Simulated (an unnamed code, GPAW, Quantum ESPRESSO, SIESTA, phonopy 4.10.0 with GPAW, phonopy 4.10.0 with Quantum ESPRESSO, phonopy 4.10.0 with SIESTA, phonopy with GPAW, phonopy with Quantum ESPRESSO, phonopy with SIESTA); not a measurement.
# Tl3Re (Pm-3m): frozen phonons in the unit cell

Aim: the zone-centre modes of Tl3Re (Pm-3m) from the forces on displaced atoms, in more than one program.

Main program and level: Quantum ESPRESSO 7.5; DFT PBE, scalar-relativistic, plane waves, JTH PAW pseudopotentials (first level).

This is a report of a sequence of runs, with most program output left out.

The structure was built from a prototype and need not be the compound's stable phase.

### Step 1. Set-up

The structure is cubic, space group Pm-3m (No. 221). Conventional cell: a = 4.606 Å, b = 4.606 Å, c = 4.606 Å, α = 90.00°, β = 90.00°, γ = 90.00°. Re has 12 Tl at 3.26 Å nearest. Tl has 4 Re at 3.26 Å and 8 Tl at 3.26 Å nearest. Farther neighbours are not listed.

### Step 2. A first look

A cheap run with smearing and empty bands tells whether the crystal has a gap, which sets the smearing width and the k meshes later on.

This step: DFT PBE, scalar-relativistic, plane waves, PAW; PAW set soft_1 (unnamed code).

File input.yaml:

```yaml
crystal:
  lattice:
    - [4.6061669, 0.0, 0.0]
    - [0.0, 4.6061669, 0.0]
    - [0.0, 0.0, 4.6061669]
  atoms:
    - { symbol: Re, position: [0.0, 0.0, 0.0] }
    - { symbol: Tl, position: [0.0, 0.5, 0.5] }
    - { symbol: Tl, position: [0.5, 0.0, 0.5] }
    - { symbol: Tl, position: [0.5, 0.5, 0.0] }
kpoints:
  mp_grid: { grid: [4, 4, 4] }
hamiltonian:
  xc: pbe
  pseudopotentials: { kind: paw, paw: { folder: soft_1 } }
scf:
  occupations: { method: gaussian, width: 0.1 }
output:
  forces: true
  stress: true
  eigenvalues: true
```

The run is started by

```
$ dft run input.yaml --threads 4 --pin off --max-ram 9216MiB --backend cpu --events-out ev --progress --plain --runs-dir out
```

Wall time 0.54 s (4 threads of Arm Neoverse V2, shared host); peak memory 0.37 GiB; 1.7 s of CPU time.

Numbers from this step:

```
pressure          : -3.345 GPa
volume per atom   : 24.43 Å³
gap on the k-mesh : 0 eV
```

No gap opens on this mesh, so smearing is kept; the start stands at -3.3 GPa.

### Step 3. The level's own cell, Quantum ESPRESSO PBE

A level has its own equilibrium cell, which is sought here; levels that aren't relaxed below take the first one's cell. Plane waves with JTH PAW potentials: the basis doesn't move with the atoms and converges with the cutoff.

This step: DFT PBE, scalar-relativistic, plane waves, JTH PAW pseudopotentials (Quantum ESPRESSO 7.5).

File relax.py:

```python
import os
import numpy as np
from ase.io import read, write
from ase.calculators.espresso import Espresso, EspressoProfile
from ase.constraints import FixSymmetry
from ase.optimize import BFGS
from ase.filters import FrechetCellFilter

def calculator(label):
    return Espresso(profile=EspressoProfile(command='mpirun -n 4 pw.x -nk 4', pseudo_dir=os.path.abspath('pseudo')), directory=label,
                    pseudopotentials={'Re': 'Re.upf', 'Tl': 'Tl.upf'}, kpts=(10, 10, 10),
                    input_data=dict(ecutwfc=54.0, ecutrho=270.0, occupations='smearing', smearing='fd', degauss=0.00735, conv_thr=1e-10,
                                    mixing_beta=0.7, electron_maxstep=200, tprnfor=True, tstress=True, disk_io='none'))

atoms = read('POSCAR')
atoms.set_constraint(FixSymmetry(atoms, symprec=1e-3))
atoms.calc = calculator('relax')
opt = BFGS(FrechetCellFilter(atoms), trajectory='relax.traj')
if not opt.run(fmax=0.002, steps=80):
    raise RuntimeError('relaxation not converged')
print('cell', atoms.cell.cellpar().round(4), 'volume per atom', round(atoms.get_volume() / len(atoms), 4))
```

File POSCAR:

```
Re Tl
 1.0000000000000000
     4.6061668999999998    0.0000000000000000    0.0000000000000000
     0.0000000000000000    4.6061668999999998    0.0000000000000000
     0.0000000000000000    0.0000000000000000    4.6061668999999998
 Re  Tl 
   1   3
Direct
  0.0000000000000000  0.0000000000000000  0.0000000000000000
  0.0000000000000000  0.5000000000000000  0.5000000000000000
  0.5000000000000000  0.0000000000000000  0.5000000000000000
  0.5000000000000000  0.5000000000000000  0.0000000000000000
```

The run is started by

```
$ python relax.py
```

The steps of the relaxation:

| step | energy less that of the first step (eV) | volume (Å³) |
| --- | --- | --- |
| 1 | 0.0000 | 97.73 |
| 2 | -0.0096 | 97.18 |
| 3 | -0.0450 | 91.08 |
| 4 | -0.0492 | 91.92 |
| 5 | -0.0490 | 91.83 |

| conventional cell, symmetrised | before | after | change |
| --- | --- | --- | --- |
| a (Å) | 4.606 | 4.512 | -2.1 % |
| b (Å) | 4.606 | 4.512 | -2.1 % |
| c (Å) | 4.606 | 4.512 | -2.1 % |
| volume (Å³/atom) | 24.43 | 22.96 | -6.0 % |

The relaxed structure:

```xyz
4
Lattice="4.5116 0.0000 0.0000 0.0000 4.5116 0.0000 0.0000 0.0000 4.5116" Properties=species:S:1:pos:R:3 pbc="T T T"
Re    0.0000    0.0000    0.0000
Tl    0.0000    2.2558    2.2558
Tl    2.2558    0.0000    2.2558
Tl    2.2558    2.2558    0.0000
```

Worked out from the results:

* volume per atom: 22.96 Å³

The cutoff is raised for this step, since the stress converges more slowly than the forces and a low one would shrink the cell.

### Step 4. Forces on displaced atoms, Quantum ESPRESSO PBE (own cell)

At the zone centre all cells move alike, so single atoms of the unit cell are moved, by 0.01 Å along the few directions that symmetry leaves unlike.

File forces.py:

```python
import os
import numpy as np
from ase.io import read, write
from ase.calculators.espresso import Espresso, EspressoProfile
from glob import glob

def calculator(label):
    return Espresso(profile=EspressoProfile(command='mpirun -n 4 pw.x -nk 4', pseudo_dir=os.path.abspath('pseudo')), directory=label,
                    pseudopotentials={'Re': 'Re.upf', 'Tl': 'Tl.upf'}, kpts=(10, 10, 10),
                    input_data=dict(ecutwfc=40.0, ecutrho=200.0, occupations='smearing', smearing='fd', degauss=0.00735, conv_thr=1e-10,
                                    mixing_beta=0.7, electron_maxstep=200, tprnfor=True, tstress=False, disk_io='none'))

forces = []
for name in sorted(glob('POSCAR-*')):
    atoms = read(name, format='vasp')
    atoms.calc = calculator(name.replace('POSCAR', 'disp'))
    forces.append(atoms.get_forces())
    print(name, 'energy', round(atoms.get_potential_energy(), 6), 'eV  largest force', round(float(abs(forces[-1]).max()), 5), 'eV/A', flush=True)
np.save('forces.npy', np.array(forces))
```

File POSCAR:

```
Re Tl
 1.0000000000000000
     4.5116221999999979    0.0000000000000000    0.0000000000000000
     0.0000000000000000    4.5116221999999979    0.0000000000000000
     0.0000000000000000    0.0000000000000000    4.5116221999999979
 Re  Tl 
   1   3
Direct
  0.0000000000000000  0.0000000000000000  0.0000000000000000
  0.0000000000000000  0.5000000000000000  0.5000000000000000
  0.5000000000000000  0.0000000000000000  0.5000000000000000
  0.5000000000000000  0.5000000000000000  0.0000000000000000
```

File displace.py:

```python
import phonopy
from phonopy.interface.calculator import read_crystal_structure, write_supercells_with_displacements

cell, info = read_crystal_structure('POSCAR', interface_mode='vasp')
ph = phonopy.Phonopy(cell, supercell_matrix=[1, 1, 1], primitive_matrix='P')
ph.generate_displacements(distance=0.01)
write_supercells_with_displacements('vasp', ph.supercell, ph.supercells_with_displacements)
ph.save('phonopy_disp.yaml')
print(len(ph.supercells_with_displacements), 'displaced supercells of', len(ph.supercell), 'atoms')
```

The run is started by

```
$ python displace.py
$ python forces.py
```

The largest force components lie between 0.0058 and 0.043 eV/Å. The forces are taken at 40 Ry, well under the cutoff of the relaxation, so they carry a larger basis error.

### Step 5. From forces to phonons, Quantum ESPRESSO PBE (own cell)

Forces over shifts give the constants, symmetry fills in the rest, and the drift of the forces is removed so that the acoustic modes vanish at Γ.

File phonons.py:

```python
import numpy as np
import phonopy

ph = phonopy.load('phonopy_disp.yaml', produce_fc=False, is_nac=False)
f = np.load('forces.npy')
ph.forces = f - f.mean(axis=1, keepdims=True)
ph.produce_force_constants()
ph.symmetrize_force_constants()
ph.run_qpoints([[0, 0, 0]])
print('THz', np.round(ph.qpoints.frequencies[0], 3))
ph.set_irreps([0, 0, 0], degeneracy_tolerance=0.05)
ph.show_irreps()
```

The run is started by

```
$ python phonons.py
```

Worked out from the results:

```yaml
highest_optical_zone_centre_mode_no_lo_to_term: 114.5 cm⁻¹
lowest_optical_zone_centre_mode: 25.17 cm⁻¹
```

No LO-TO term; unit eigenvectors of the mass-weighted matrix. Modes at Γ, with each element's share of the kinetic energy:

| mode | frequency (cm⁻¹) | symmetry | Re % | Tl % |
| --- | --- | --- | --- | --- |
| 1 | 0.0 | T1u | 23 | 77 |
| 2 | 0.0 | T1u | 23 | 77 |
| 3 | 0.0 | T1u | 23 | 77 |
| 4 | 25.2 | T1u | 76 | 24 |
| 5 | 25.2 | T1u | 76 | 24 |
| 6 | 25.2 | T1u | 76 | 24 |
| 7 | 50.3 | T2u | 0 | 100 |
| 8 | 50.3 | T2u | 0 | 100 |
| 9 | 50.3 | T2u | 0 | 100 |
| 10 | 114.5 | T1u | 1 | 99 |
| 11 | 114.5 | T1u | 1 | 99 |
| 12 | 114.5 | T1u | 1 | 99 |

Displacements in mode 4 (25.2 cm⁻¹), the largest set to 1:
```
Re1  0.00 -0.95  1.00
Tl2  0.00  0.24 -0.25
Tl3  0.00  0.39 -0.25
Tl4  0.00  0.24 -0.41
```

Displacements in mode 12 (114.5 cm⁻¹), the largest set to 1:
```
Re1  0.00 -0.03  0.14
Tl2  0.00  0.11 -0.56
Tl3  0.00 -0.20 -0.56
Tl4  0.00  0.11  1.00
```

The lowest optical mode at Γ lies at 25 cm⁻¹.

### Step 6. Relaxing the cell, GPAW PBE

A level has its own equilibrium cell, which is sought here; levels that aren't relaxed below take the first one's cell. Plane waves don't move with the atoms and converge with the cutoff; the PAW setups add fixed atomic parts.

This step: DFT PBE, scalar-relativistic, plane waves, GPAW PAW setups (GPAW 26.7.0).

File relax.py:

```python
import os
import numpy as np
from ase.io import read, write
from gpaw import GPAW, PW, FermiDirac
from ase.constraints import FixSymmetry
from ase.optimize import BFGS
from ase.filters import FrechetCellFilter

def calculator(label):
    return GPAW(mode=PW(650), xc='PBE', kpts={'size': (10, 10, 10), 'gamma': True}, occupations=FermiDirac(0.1),
                convergence={'forces': 1e-4, 'density': 1e-7}, maxiter=200, txt=label + '.txt')

atoms = read('POSCAR')
atoms.set_constraint(FixSymmetry(atoms, symprec=1e-3))
atoms.calc = calculator('relax')
opt = BFGS(FrechetCellFilter(atoms), trajectory='relax.traj')
if not opt.run(fmax=0.002, steps=80):
    raise RuntimeError('relaxation not converged')
print('cell', atoms.cell.cellpar().round(4), 'volume per atom', round(atoms.get_volume() / len(atoms), 4))
```

POSCAR is that of step 4.

The run is started by

```
$ mpirun -n 4 gpaw python relax.py
```

Little changed from the start: no atom moved by 0.005 Å and no cell edge by 0.1 %.

Numbers from this step:

- volume per atom: 22.89 Å³

Its volume is 0.3 % below that of the first level. The cutoff is raised for this step, since the stress converges more slowly than the forces and a low one would shrink the cell.

### Step 7. Forces on displaced atoms, GPAW PBE (own cell)

File forces.py:

```python
import os
import numpy as np
from ase.io import read, write
from gpaw import GPAW, PW, FermiDirac
from glob import glob
from ase.parallel import parprint, world

def calculator(label):
    return GPAW(mode=PW(600), xc='PBE', kpts={'size': (10, 10, 10), 'gamma': True}, occupations=FermiDirac(0.1),
                convergence={'forces': 1e-4, 'density': 1e-7}, maxiter=200, txt=label + '.txt')

forces = []
for name in sorted(glob('POSCAR-*')):
    atoms = read(name, format='vasp')
    atoms.calc = calculator(name.replace('POSCAR', 'disp'))
    forces.append(atoms.get_forces())
    parprint(name, 'energy', round(atoms.get_potential_energy(), 6), 'eV  largest force', round(float(abs(forces[-1]).max()), 5), 'eV/A', flush=True)
if world.rank == 0:
    np.save('forces.npy', np.array(forces))
```

File POSCAR:

```
Re Tl
 1.0000000000000000
     4.5072340000000022    0.0000000000000000    0.0000000000000000
     0.0000000000000000    4.5072340000000022    0.0000000000000000
     0.0000000000000000    0.0000000000000000    4.5072340000000022
 Re  Tl 
   1   3
Direct
  0.0000000000000000  0.0000000000000000  0.0000000000000000
  0.0000000000000000  0.5000000000000000  0.5000000000000000
  0.5000000000000000  0.0000000000000000  0.5000000000000000
  0.5000000000000000  0.5000000000000000  0.0000000000000000
```

displace.py is that of step 4.

The run is started by

```
$ python displace.py
$ mpirun -n 4 gpaw python forces.py
```

Numbers from this step:

- net force left over, by displaced cell: 6.00e-5, 3.00e-5 eV/Å

The largest force components lie between 0.0061 and 0.042 eV/Å.

### Step 8. Force constants by phonopy, GPAW PBE (own cell)

phonons.py is that of step 5.

The run is started by

```
$ python phonons.py
```

Numbers from this step:

```
highest optical zone-centre mode (no LO-TO term) : 113.5 cm⁻¹
lowest optical zone-centre mode                  : 19.98 cm⁻¹
```

No LO-TO term; unit eigenvectors of the mass-weighted matrix. The modes at Γ (shares of kinetic energy by element, %):

| mode | frequency (cm⁻¹) | symmetry | Re % | Tl % |
| --- | --- | --- | --- | --- |
| 1 | 0.0 | T1u | 23 | 77 |
| 2 | 0.0 | T1u | 23 | 77 |
| 3 | 0.0 | T1u | 23 | 77 |
| 4 | 20.0 | T1u | 76 | 24 |
| 5 | 20.0 | T1u | 76 | 24 |
| 6 | 20.0 | T1u | 76 | 24 |
| 7 | 49.3 | T2u | 0 | 100 |
| 8 | 49.3 | T2u | 0 | 100 |
| 9 | 49.3 | T2u | 0 | 100 |
| 10 | 113.5 | T1u | 1 | 99 |
| 11 | 113.5 | T1u | 1 | 99 |
| 12 | 113.5 | T1u | 1 | 99 |

The highest optical mode goes from 114.5 cm⁻¹ in the first level to 113.5 cm⁻¹, in a cell 0.3 % smaller.

### Step 9. The two compared: Quantum ESPRESSO PBE JTH PAW 40 (own cell) and GPAW PBE 600 (own cell)

Both runs label their modes, so like is set beside like.

Worked out from the results:

* root-mean-square difference: 3.11 cm⁻¹
* largest difference: 5.19 cm⁻¹

Optical modes, paired by symmetry label. Frequencies side by side, by row:

| q (reciprocal lattice) | mode | Quantum ESPRESSO PBE JTH PAW 40 (own cell) (cm⁻¹) | GPAW PBE 600 (own cell) (cm⁻¹) |
| --- | --- | --- | --- |
| 0 0 0 | 4 | 25.17 | 19.98 |
| 0 0 0 | 5 | 25.17 | 19.98 |
| 0 0 0 | 6 | 25.17 | 19.98 |
| 0 0 0 | 7 | 50.29 | 49.29 |
| 0 0 0 | 8 | 50.29 | 49.29 |
| 0 0 0 | 9 | 50.29 | 49.29 |
| 0 0 0 | 10 | 114.5 | 113.5 |
| 0 0 0 | 11 | 114.5 | 113.5 |
| 0 0 0 | 12 | 114.5 | 113.5 |

The largest difference on the solved modes is 5.2 cm⁻¹, 4.5 % of the first level's highest frequency, on a mode that goes from 25 to 20 cm⁻¹.

### Step 10. All levels side by side

Results are set side by side.

Optical modes at the zone centre, no LO-TO term. Levels:

| level | volume (Å³/atom) | highest (cm⁻¹) | median (cm⁻¹) | lowest optical (cm⁻¹) | imaginary modes |
| --- | --- | --- | --- | --- | --- |
| Quantum ESPRESSO PBE JTH PAW 40 (own cell) | 22.96 | 114.5 | 50.3 | 25.2 | 0 |
| GPAW PBE 600 (own cell) | 22.89 | 113.5 | 49.3 | 20 | 0 |

The highest mode spans 113.5 to 114.5 cm⁻¹ over the rows.

### Step 11. What came out

| Item | Value |
| --- | --- |
| space group after relaxation | Pm-3m |
| highest and lowest optical mode, Quantum ESPRESSO PBE JTH PAW 40 (own cell) | 114 and 25 cm⁻¹ |
| highest and lowest optical mode, GPAW PBE 600 (own cell) | 114 and 20 cm⁻¹ |
| highest optical zone-centre mode (no LO-TO term) (first level) | 114.5 cm⁻¹ |

In words: With Quantum ESPRESSO PBE the optical modes of Tl3Re at the zone centre run from 25 to 115 cm⁻¹, so it is stable at Γ. Each in its own relaxed cell, GPAW PBE 600 misses Quantum ESPRESSO PBE JTH PAW 40 by 2.7 % of its highest frequency (root mean square). Run on this crystal but set aside and not shown: SIESTA PBE TZP (a faulty published potential; it missed the first level by 6.2 % in the root mean square). No row of the table has an imaginary mode at the zone centre; other wavevectors were not solved. Left out of this account: PBE with numerical atomic orbitals (TZP), PseudoDojo NC converted to PSML, since a potential file or the pair correction is known to be faulty here. What is said of the levels holds for those shown. These are harmonic frequencies at zero temperature: anharmonic shifts and linewidths and thermal expansion are left out. Spin-orbit coupling is left out, which can matter for the heavy elements here. In a metal the frequencies hang on the k mesh and the smearing, most of all near Kohn anomalies. The structure is a hypothetical one, built on a prototype. The electrons are smeared by 0.1 eV in the forces, which acts like an electron temperature; in a metal or semimetal, modes can move by several per cent with it and with the k mesh.

[Host names and launcher messages were left out of these logs when they were recorded.]

[Logs are printed without paths, hosts, clocks, repeated set-up lines and the standing remarks that a program may print on its own settings, such as how far it seeks lower states.]

[Hosts, paths, dates, database ids (printed as entryN), source tags and the programs' standing remarks are cut or masked in the printed files.]
